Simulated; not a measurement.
# The V2NS2 MXene monolayer between two gates, part 2 of 3

How does the V2NS2 MXene monolayer take up charge from its gate?

Plane-wave DFT, PBE-D3(BJ), built-in PAW.

So far. Step 2 (Relaxing the slab): The lattice constant a goes from 2.941 to 3.038 Å.

## 3. Gated layer, added electrons 0, start network

The slab is cut off from its images along the normal. A charged sheet stands for each gate, the layer takes the opposite charge, and a barrier ahead of the sheet keeps electrons from leaking to it. The uncharged case sets the zero; a dense mesh is needed because few carriers fill a small part of the zone.

The cell differs from the one that the last finished run ended in (c 42.589 → 41.034 Å).

input.yaml

```yaml
crystal:
  lattice:
    - [3.038432875, 0.0, 0.0]
    - [-1.5192164375, 2.6313600575, 0.0]
    - [0.0, 0.0, 41.0344506383]
  atoms:
    - { symbol: S, position: [0.3333333333, 0.6666666667, 0.4362188289] }
    - { symbol: V, position: [0.6666666667, 0.3333333333, 0.4746486115] }
    - { symbol: "N", position: [0.0, 0.0, 0.5] }
    - { symbol: V, position: [0.3333333333, 0.6666666667, 0.5253513885] }
    - { symbol: S, position: [0.6666666667, 0.3333333333, 0.5637811711] }
  periodic: [true, true, false]
  symmetry: { detect: true }
kpoints:
  mp_grid: { grid: [54, 54, 1] }
  band_path:
    path: [[0, 0, 0], [0.5, 0, 0], [0.33333333, 0.33333333, 0], [0, 0, 0]]
    npoints: 16
hamiltonian:
  xc: pbe
  dispersion: d3bj
scf:
  occupations: { method: fermi_dirac, width: 0.02585 }
  convergence: { dr2_threshold: 1.0e-10 }
output:
  forces: true
  eigenvalues: true
  dos: { projected: true, e_range: [-3, 3], de: 0.01 }
  write_potential: true
  write_density: true
  volumetric_format: npy
  elf: true
external_charges:
  - { charge: 0, barrier: 10, axis: 3, height: 26.634, sigma: 0.25 }
  - { charge: 0, barrier: 10, axis: 3, height: 14.4, sigma: 0.25 }
```

Command:

```sh
dft run input.yaml --threads 4 --pin off --max-ram 12288MiB --backend cpu --events-out ev --progress --plain --runs-dir out
```

Numbers of over 12 decimals in the logs are rounded to 6 here.

Log:

```text
[...]
Crystal: 5 atoms, lattice volume = 328.079 Å³
Basis set: ecut = 420 eV, 6377 PW (Γ), exchange–correlation on 48×48×576 points (8 copies of the dense FFT grid, shifted against one another)
Bands: 27, of which v1, the nominal top of the filled ones, is band 22 counted from 1 (21 counted from 0)
Symmetry: 6 space group operations
k-points: 271 of 2916 (time reversal used)
[...]
SCF iter   1: F=—  HF=-8019.484318 eV  |F-HF|=—  |Δ(HF+E_count)|=         —  Δρ=3.95e-3  dr2=1.14e-1  ethr=1.77e-3  ⟨swp⟩=15.5  Hψ=62825  notcnv=0
[...]
SCF iter   9: F=-8019.476286 eV  HF=-8019.476286 eV  |F-HF|=1.59e-10  |Δ(HF+E_count)|=   6.54e-9  Δρ=7.63e-8  dr2=1.26e-11  ethr=1.00e-12  ⟨swp⟩=15.7  Hψ=69406  notcnv=0
SCF 1 converged in 9 iterations: F = -8019.476286 eV  dr2 = 1.26e-11
[...]
NSCF: frozen V_eff on 49 k-points
[...]
SCF converged after 9 iterations
Free energy (F): -8019.476286 eV
[...]
Internal energy: -8019.470569 eV  (E = F + TS)
E sigma→0 (E₀):  -8019.473428 eV
Entropy (-TS):   -0.005717 eV (-1.143 meV/atom)
Fermi energy:    -5.263966 eV
[...]
--- Forces (eV/Å), atoms and charges each counted from 1 ---
  atom   1  S     -0.00000000     0.00000000    -0.00545607
  atom   2  V      0.00000000    -0.00000000     0.00052062
  atom   3  N      0.00000000     0.00000000     0.00000008
  atom   4  V     -0.00000000     0.00000000    -0.00052120
  atom   5  S      0.00000000    -0.00000000     0.00545138
  external charge   1     0.00000000     0.00000000     0.00373054
  external charge   2     0.00000000     0.00000000    -0.00372529
  max |Σ_I F_I| component, the external charges' with the atoms': 6.23e-8 eV/Å
--- Band table (eV; the first three rows and the last of 271) ---
  k-point 0: bands = [... 18 lower, -6.4841, -6.4841, -5.8207, -5.0434, -5.0434, -4.7221, -4.7221, -4.3139, ... 1 higher]
  k-point 1: bands = [... 18 lower, -6.4963, -6.4954, -5.8311, -5.0462, -5.0413, -4.7212, -4.7141, -4.2991, ... 1 higher]
  k-point 2: bands = [... 18 lower, -6.5313, -6.5298, -5.8620, -5.0536, -5.0389, -4.7187, -4.6877, -4.2557, ... 1 higher]
  k-point 270: bands = [... 18 lower, -8.6742, -8.6742, -5.3746, -5.3746, -5.2446, -4.0734, -4.0734, -3.7561, ... 1 higher]
```

The job ended after 85 s (4 threads of Arm Neoverse V2, shared host; peak memory 1.9 GiB).

The column dr2 measures how far the density is from self-consistency, as an energy; F and HF (Harris–Foulkes) agree once it is small.

This step gave:

| Item | Value |
| --- | --- |
| potential beyond the upper barrier and gate, less the barrier, from the Fermi level | 5.264 eV |

Running mean over a fixed 2.7 Å (it still follows the layers) of the planar mean; beyond a gate it holds the 10 eV model barrier. Electron's electrostatic potential energy less the Fermi level against z:

| z (Å) | electron's electrostatic potential energy less the Fermi level (eV) |
| --- | --- |
| 4 | 15.3 |
| 6 | 15.3 |
| 8 | 15.3 |
| 10 | 15.3 |
| 12 | 15.3 |
| 14 | 11.7 |
| 16 | 4.19 |
| 18 | -5.66 |
| 20 | -10.8 |
| 22 | -9.60 |
| 24 | -0.997 |
| 26 | 7.87 |
| 28 | 14.9 |
| 30 | 15.3 |
| 32 | 15.3 |
| 34 | 15.3 |
| 36 | 15.3 |

The density of states has structure finer than the step of the table below, so its rows give means over 0.1 eV, whole bins alone (the curve runs from -3 to 1.62 eV). Peaks (eV: height): -2.20: 8.27, 0.22: 6.68, 0.71: 9.08, 0.92: 24.7, 1.24: 16.3, 1.29: 25.4, 1.36: 11.3.

The density of states by energy, zero at the Fermi level; means over each step:

| energy (eV) | density of states (states/eV a cell) |
| --- | --- |
| -2.9 | 4.14 |
| -2.8 | 3.64 |
| -2.7 | 3.33 |
| -2.6 | 3.26 |
| -2.5 | 3.32 |
| -2.4 | 3.60 |
| -2.3 | 4.56 |
| -2.2 | 5.36 |
| -2.1 | 2.61 |
| -2.0 | 2.15 |
| -1.9 | 1.95 |
| -1.8 | 1.91 |
| -1.7 | 2.50 |
| -1.6 | 3.08 |
| -1.5 | 3.36 |
| -1.4 | 2.70 |
| -1.3 | 2.37 |
| -1.2 | 2.03 |
| -1.1 | 2.05 |
| -1.0 | 2.66 |
| -0.9 | 1.82 |
| -0.8 | 1.05 |
| -0.7 | 0.979 |
| -0.6 | 1.11 |
| -0.5 | 1.08 |
| -0.4 | 1.33 |
| -0.3 | 1.77 |
| -0.2 | 2.18 |
| -0.1 | 2.43 |
| 0.0 | 2.68 |
| 0.1 | 2.31 |
| 0.2 | 3.81 |
| 0.3 | 3.20 |
| 0.4 | 3.29 |
| 0.5 | 4.01 |
| 0.6 | 5.37 |
| 0.7 | 8.03 |
| 0.8 | 4.03 |
| 0.9 | 9.25 |
| 1.0 | 5.00 |
| 1.1 | 3.19 |
| 1.2 | 6.52 |
| 1.3 | 12.1 |
| 1.4 | 6.91 |
| 1.5 | 4.58 |

Projected DOS per atom over height of the atomic layer and energy from the Fermi level. Layers: S V N V S from below.

Values in states/eV, 22 rows by 5 columns, each cell a mean:
```
0.48 1.73 0.42 1.73 0.48
0.62 4.07 0.41 4.07 0.62
0.23 1.62 0.25 1.62 0.23
0.36 2.91 0.51 2.91 0.36
0.25 2.83 0.34 2.83 0.25
0.20 1.68 0.12 1.68 0.20
0.43 1.28 0.16 1.28 0.43
0.24 0.95 0.09 0.95 0.24
0.24 0.87 0.07 0.87 0.24
0.16 0.56 0.05 0.56 0.16
0.11 0.40 0.05 0.40 0.11
0.13 0.39 0.06 0.39 0.13
0.31 0.80 0.12 0.80 0.31
0.34 0.65 0.11 0.65 0.34
0.58 0.75 0.15 0.75 0.58
0.66 0.64 0.14 0.64 0.66
0.43 0.56 0.03 0.56 0.43
0.56 0.62 0.04 0.62 0.56
1.22 1.10 0.07 1.10 1.22
1.03 0.60 0.10 0.60 1.03
1.14 0.43 0.16 0.43 1.14
1.52 0.45 0.26 0.45 1.52
```
Columns: height of the atomic layer (Å) from 17.9 to 23.1 (not evenly spaced); rows upwards: energy from the Fermi level (eV) from -2.98 to 1.62.

The electronic bands at the labelled points (eV, zero at the Fermi level):

| point | band 18 | band 19 | band 20 | band 21 | band 22 | band 23 | band 24 | band 25 |
| --- | --- | --- | --- | --- | --- | --- | --- | --- |
| Γ | -1.74 | -1.22 | -1.22 | -0.56 | 0.22 | 0.22 | 0.54 | 0.54 |
| halfway | -2.43 | -2.10 | -1.80 | -1.47 | 0.00 | 0.31 | 0.79 | 1.23 |
| M | -2.96 | -2.26 | -2.19 | -1.66 | 0.56 | 0.65 | 1.02 | 1.06 |
| halfway | -3.40 | -3.12 | -2.95 | -1.14 | 0.40 | 0.52 | 0.98 | 1.26 |
| K | -4.43 | -3.41 | -3.41 | -0.11 | -0.11 | 0.02 | 1.19 | 1.19 |
| halfway | -2.86 | -2.40 | -2.37 | -0.94 | -0.61 | 0.72 | 1.09 | 1.21 |
| Γ | -1.74 | -1.22 | -1.22 | -0.56 | 0.22 | 0.22 | 0.54 | 0.54 |

ELF in the ca plane at fractional y = 0.333, with atoms of V and S within 0.2 Å of it. It is the smooth field of the valence electrons, not physical close to the nuclei.

Ten even steps from '0' (0.00) to '9' (0.94), each cell a mean:
```
00000000000001345532342232125888987520000000
00000000000000012215775112147744899741000000
00000000000000001116777211247611899852000000
00000000000000122214775112137855999741000000
00000000000012456632331232115888887410000000
00000000000135778763113542112455431000000000
00000000000136888874225652111222100000000000
00000000000025678763113542112566542100000000
```
Columns run along c (16.0 Å, from fractional 0.29 to 0.68 of the cell), rows up along a (3.0 Å). Atoms in or near the plane, at fractional coordinates: V at (0.47, 0.67), S at (0.56, 0.67).

Electrostatic potential energy in the ca plane at fractional y = 0.333, with atoms of V and S within 0.2 Å of it. With pseudopotentials it is smooth inside the atoms' cores, unlike the true potential.

Ten even steps from '0' (-38 eV) to '9' (10 eV), each cell a mean:
```
99999999999877777777665311356666642246777778
99999999999877777777763000046666500015777778
99999999999877777777762011036666400004777778
99999999999877777777764000046666510015777778
99999999999877777776665322456655643356777778
99999999999877777765556666665444566677777778
99999999999877777765456666665433567777777778
99999999999877777776556655665545666677777778
```
Columns run along c (16.0 Å, from fractional 0.26 to 0.65 of the cell; values clipped at the 3rd and 97th percentile), rows up along a (3.0 Å). Atoms in or near the plane, at fractional coordinates: V at (0.47, 0.67), S at (0.56, 0.67).

Valence density in the ca plane at fractional y = 0.333, with atoms of V and S within 0.2 Å of it. It is the smooth field of the valence electrons, not physical close to the nuclei.

Ten steps, logarithmic in the rise over the least value, from '0' (0 e/Å³) to '9' (14 e/Å³), each cell a mean:
```
00000000000000000012222455322222344432100000
00000000000000000001123798632112344443100000
00000000000000000001124899731112343343100000
00000000000000000001123688632112344443100000
00000000000000000012222344322222334432100000
00000000000000000123332222333333222211000000
00000000000000000123333222333333222110000000
00000000000000000122332222333332222221000000
```
Columns run along c (16.0 Å, from fractional 0.26 to 0.65 of the cell), rows up along a (3.0 Å). Atoms in or near the plane, at fractional coordinates: V at (0.47, 0.67), S at (0.56, 0.67).

There is no gap.

## 4. Gated layer, added electrons -1×10¹³ per cm²

Changes to input.yaml since step 3:

```diff
@@ -13,2 +13,3 @@
   symmetry: { detect: true }
+total_charge: 0.007996
 kpoints:
@@ -27,3 +28,2 @@
   eigenvalues: true
-  dos: { projected: true, e_range: [-3, 3], de: 0.01 }
   write_potential: true
@@ -31,5 +31,6 @@
   volumetric_format: npy
-  elf: true
 external_charges:
   - { charge: 0, barrier: 10, axis: 3, height: 26.634, sigma: 0.25 }
+  - { charge: -0.003998, axis: 3, height: 28.134, sigma: 0.5 }
   - { charge: 0, barrier: 10, axis: 3, height: 14.4, sigma: 0.25 }
+  - { charge: -0.003998, axis: 3, height: 12.9, sigma: 0.5 }
```

Log:

```text
[...]
Crystal: 5 atoms, lattice volume = 328.079 Å³
Basis set: ecut = 420 eV, 6377 PW (Γ), exchange–correlation on 48×48×576 points (8 copies of the dense FFT grid, shifted against one another)
Bands: 27, of which v1, the nominal top of the filled ones, is band 21 counted from 1 (20 counted from 0)
Symmetry: 6 space group operations
k-points: 271 of 2916 (time reversal used)
[...]
SCF iter   1: F=—  HF=-8022.289067 eV  |F-HF|=—  |Δ(HF+E_count)|=         —  Δρ=4.98e-2  dr2=1.36e1  ethr=3.10e-3  ⟨swp⟩=15.8  Hψ=66521  notcnv=0
[...]
SCF iter  12: F=-8019.432845 eV  HF=-8019.432845 eV  |F-HF|=4.48e-10  |Δ(HF+E_count)|=   2.96e-9  Δρ=5.46e-8  dr2=8.39e-12  ethr=1.00e-12  ⟨swp⟩=17.3  Hψ=74605  notcnv=0
SCF 1 converged in 12 iterations: F = -8019.432845 eV  dr2 = 8.39e-12
[...]
SCF converged after 12 iterations
Free energy (F): -8019.432845 eV
[...]
Internal energy: -8019.427107 eV  (E = F + TS)
E sigma→0 (E₀):  -8019.429976 eV
Entropy (-TS):   -0.005738 eV (-1.148 meV/atom)
Fermi energy:    -5.627399 eV
[...]
--- Forces (eV/Å), atoms and charges each counted from 1 ---
  atom   1  S      0.00000000     0.00000000    -0.00731300
  atom   2  V     -0.00000000    -0.00000000    -0.00395857
  atom   3  N      0.00000000    -0.00000000     0.00000000
  atom   4  V     -0.00000000     0.00000000     0.00395749
  atom   5  S     -0.00000000    -0.00000000     0.00730897
  external charge   1     0.00000000     0.00000000     0.00354531
  external charge   2     0.00000000     0.00000000    -0.00018100
  external charge   3     0.00000000     0.00000000    -0.00354025
  external charge   4     0.00000000     0.00000000     0.00018100
  max |Σ_I F_I| component, the external charges' with the atoms': 5.45e-8 eV/Å
--- Band table (eV; the first three rows and the last of 271) ---
  k-point 0: bands = [... 17 lower, -7.3625, -6.8456, -6.8456, -6.1797, -5.4017, -5.4017, -5.0838, -5.0838, ... 2 higher]
  k-point 1: bands = [... 17 lower, -7.3602, -6.8578, -6.8568, -6.1901, -5.4045, -5.3997, -5.0829, -5.0757, ... 2 higher]
  k-point 2: bands = [... 17 lower, -7.3536, -6.8927, -6.8910, -6.2210, -5.4119, -5.3974, -5.0803, -5.0492, ... 2 higher]
  k-point 270: bands = [... 17 lower, -10.0501, -9.0276, -9.0276, -5.7349, -5.7349, -5.6042, -4.4345, -4.4345, ... 2 higher]
```

Run time: 98 s. Hardware: 4 threads; peak memory 1.9 GiB.

This step gave:

```yaml
energy_at_zero_smearing: -8019.4300 eV
potential_beyond_the_upper_barrier_and_gate_less_the_barrier_from_the_fermi_level: 5.627 eV
```

The electronic bands at the labelled points (eV, zero at the Fermi level):

| point | band 18 | band 19 | band 20 | band 21 | band 22 | band 23 | band 24 | band 25 |
| --- | --- | --- | --- | --- | --- | --- | --- | --- |
| Γ | -1.74 | -1.22 | -1.22 | -0.55 | 0.23 | 0.23 | 0.54 | 0.54 |
| halfway | -2.42 | -2.09 | -1.80 | -1.46 | 0.00 | 0.31 | 0.79 | 1.24 |
| M | -2.95 | -2.26 | -2.18 | -1.65 | 0.56 | 0.65 | 1.02 | 1.06 |
| halfway | -3.39 | -3.12 | -2.94 | -1.13 | 0.41 | 0.52 | 0.98 | 1.26 |
| K | -4.42 | -3.40 | -3.40 | -0.11 | -0.11 | 0.02 | 1.19 | 1.19 |
| halfway | -2.86 | -2.39 | -2.36 | -0.93 | -0.61 | 0.72 | 1.09 | 1.22 |
| Γ | -1.74 | -1.22 | -1.22 | -0.55 | 0.23 | 0.23 | 0.54 | 0.54 |

Against the uncharged case this takes -0.36 V.

## 5. Gated layer, added electrons -2×10¹³ per cm²

Changes to input.yaml since step 4:

```diff
@@ -13,3 +13,3 @@
   symmetry: { detect: true }
-total_charge: 0.007996
+total_charge: 0.01599
 kpoints:
@@ -33,4 +33,4 @@
   - { charge: 0, barrier: 10, axis: 3, height: 26.634, sigma: 0.25 }
-  - { charge: -0.003998, axis: 3, height: 28.134, sigma: 0.5 }
+  - { charge: -0.007995, axis: 3, height: 28.134, sigma: 0.5 }
   - { charge: 0, barrier: 10, axis: 3, height: 14.4, sigma: 0.25 }
-  - { charge: -0.003998, axis: 3, height: 12.9, sigma: 0.5 }
+  - { charge: -0.007995, axis: 3, height: 12.9, sigma: 0.5 }
```

Log:

```text
[...]
Crystal: 5 atoms, lattice volume = 328.079 Å³
Basis set: ecut = 420 eV, 6377 PW (Γ), exchange–correlation on 48×48×576 points (8 copies of the dense FFT grid, shifted against one another)
Bands: 27, of which v1, the nominal top of the filled ones, is band 21 counted from 1 (20 counted from 0)
Symmetry: 6 space group operations
k-points: 271 of 2916 (time reversal used)
[...]
--- Band table (eV; the first three rows and the last of 271) ---
  k-point 0: bands = [... 17 lower, -7.7238, -7.2076, -7.2076, -6.5393, -5.7605, -5.7605, -5.4460, -5.4460, ... 2 higher]
  k-point 1: bands = [... 17 lower, -7.7215, -7.2199, -7.2188, -6.5497, -5.7633, -5.7585, -5.4451, -5.4379, ... 2 higher]
  k-point 2: bands = [... 17 lower, -7.7148, -7.2547, -7.2527, -6.5806, -5.7707, -5.7564, -5.4425, -5.4113, ... 2 higher]
  k-point 270: bands = [... 17 lower, -10.4067, -9.3814, -9.3814, -6.0956, -6.0956, -5.9643, -4.7961, -4.7961, ... 2 higher]
[key lines of the parts left out:]
SCF converged after 12 iterations
Free energy (F): -8019.386712 eV
Fermi energy:    -5.991362 eV
```

Elapsed: 1.7 min, on 4 threads; peak memory 1.9 GiB; 6.7 min of CPU time.

Against the uncharged case this takes -0.73 V.

## 6. Gated layer, added electrons -4×10¹³ per cm²

Changes to input.yaml since step 5:

```diff
@@ -13,3 +13,3 @@
   symmetry: { detect: true }
-total_charge: 0.01599
+total_charge: 0.03198
 kpoints:
@@ -33,4 +33,4 @@
   - { charge: 0, barrier: 10, axis: 3, height: 26.634, sigma: 0.25 }
-  - { charge: -0.007995, axis: 3, height: 28.134, sigma: 0.5 }
+  - { charge: -0.01599, axis: 3, height: 28.134, sigma: 0.5 }
   - { charge: 0, barrier: 10, axis: 3, height: 14.4, sigma: 0.25 }
-  - { charge: -0.007995, axis: 3, height: 12.9, sigma: 0.5 }
+  - { charge: -0.01599, axis: 3, height: 12.9, sigma: 0.5 }
```

Log:

```text
[...]
Crystal: 5 atoms, lattice volume = 328.079 Å³
Basis set: ecut = 420 eV, 6377 PW (Γ), exchange–correlation on 48×48×576 points (8 copies of the dense FFT grid, shifted against one another)
Bands: 27, of which v1, the nominal top of the filled ones, is band 21 counted from 1 (20 counted from 0)
Symmetry: 6 space group operations
k-points: 271 of 2916 (time reversal used)
[...]
--- Band table (eV; the first three rows and the last of 271) ---
  k-point 0: bands = [... 17 lower, -8.4484, -7.9337, -7.9337, -7.2604, -6.4801, -6.4801, -6.1724, -6.1724, ... 2 higher]
  k-point 1: bands = [... 17 lower, -8.4460, -7.9459, -7.9447, -7.2708, -6.4829, -6.4783, -6.1715, -6.1642, ... 2 higher]
  k-point 2: bands = [... 17 lower, -8.4393, -7.9806, -7.9782, -7.3017, -6.4904, -6.4766, -6.1688, -6.1373, ... 2 higher]
  k-point 270: bands = [... 17 lower, -11.1217, -10.0911, -10.0911, -6.8190, -6.8190, -6.6864, -5.5214, -5.5214, ... 2 higher]
[key lines of the parts left out:]
SCF converged after 12 iterations
Free energy (F): -8019.286303 eV
Fermi energy:    -6.721186 eV
```

The job ended after 1.7 min (4 threads; peak memory 1.9 GiB; 6.8 min of CPU time).

Against the uncharged case this takes -1.46 V.

## 7. Gated layer, added electrons -7×10¹³ per cm²

Changes to input.yaml since step 6:

```diff
@@ -13,3 +13,3 @@
   symmetry: { detect: true }
-total_charge: 0.03198
+total_charge: 0.055966
 kpoints:
@@ -33,4 +33,4 @@
   - { charge: 0, barrier: 10, axis: 3, height: 26.634, sigma: 0.25 }
-  - { charge: -0.01599, axis: 3, height: 28.134, sigma: 0.5 }
+  - { charge: -0.027983, axis: 3, height: 28.134, sigma: 0.5 }
   - { charge: 0, barrier: 10, axis: 3, height: 14.4, sigma: 0.25 }
-  - { charge: -0.01599, axis: 3, height: 12.9, sigma: 0.5 }
+  - { charge: -0.027983, axis: 3, height: 12.9, sigma: 0.5 }
```

Log:

```text
[...]
Crystal: 5 atoms, lattice volume = 328.079 Å³
Basis set: ecut = 420 eV, 6377 PW (Γ), exchange–correlation on 48×48×576 points (8 copies of the dense FFT grid, shifted against one another)
Bands: 27, of which v1, the nominal top of the filled ones, is band 21 counted from 1 (20 counted from 0)
Symmetry: 6 space group operations
k-points: 271 of 2916 (time reversal used)
[...]
--- Band table (eV; the first three rows and the last of 271) ---
  k-point 0: bands = [... 17 lower, -9.5397, -9.0272, -9.0272, -8.3466, -7.5639, -7.5639, -7.2664, -7.2664, ... 2 higher]
  k-point 1: bands = [... 17 lower, -9.5373, -9.0394, -9.0380, -8.3570, -7.5668, -7.5623, -7.2655, -7.2581, ... 2 higher]
  k-point 2: bands = [... 17 lower, -9.5305, -9.0740, -9.0707, -8.3879, -7.5744, -7.5612, -7.2627, -7.2308, ... 2 higher]
  k-point 270: bands = [... 17 lower, -12.1985, -11.1600, -11.1600, -7.9086, -7.9086, -7.7741, -6.6137, -6.6137, ... 2 higher]
[key lines of the parts left out:]
SCF converged after 12 iterations
Free energy (F): -8019.115286 eV
Fermi energy:    -7.820281 eV
```

Elapsed: 1.7 min, on 4 threads; peak memory 1.9 GiB.

Against the uncharged case this takes -2.56 V.

(Part 2 of 3 ends here.)

[Logs are printed without paths, hosts, clocks, repeated set-up lines and the standing remarks that a program may print on its own settings, such as how far it seeks lower states.]

[Hosts, paths, dates, database ids (printed as entryN), source tags and the programs' standing remarks are cut or masked in the printed files.]

[Maps of the electrostatic potential energy from the program leave out the sawtooth potential of an applied field or a dipole correction, so their vacuum need not be flat; planar profiles and work functions include it.]

[The density of states shown here was stored with 400 of the rows of the run's finer table, so its peaks can read low, often by over a quarter, or be missed, and its means over a window can be off by a tenth or more.]
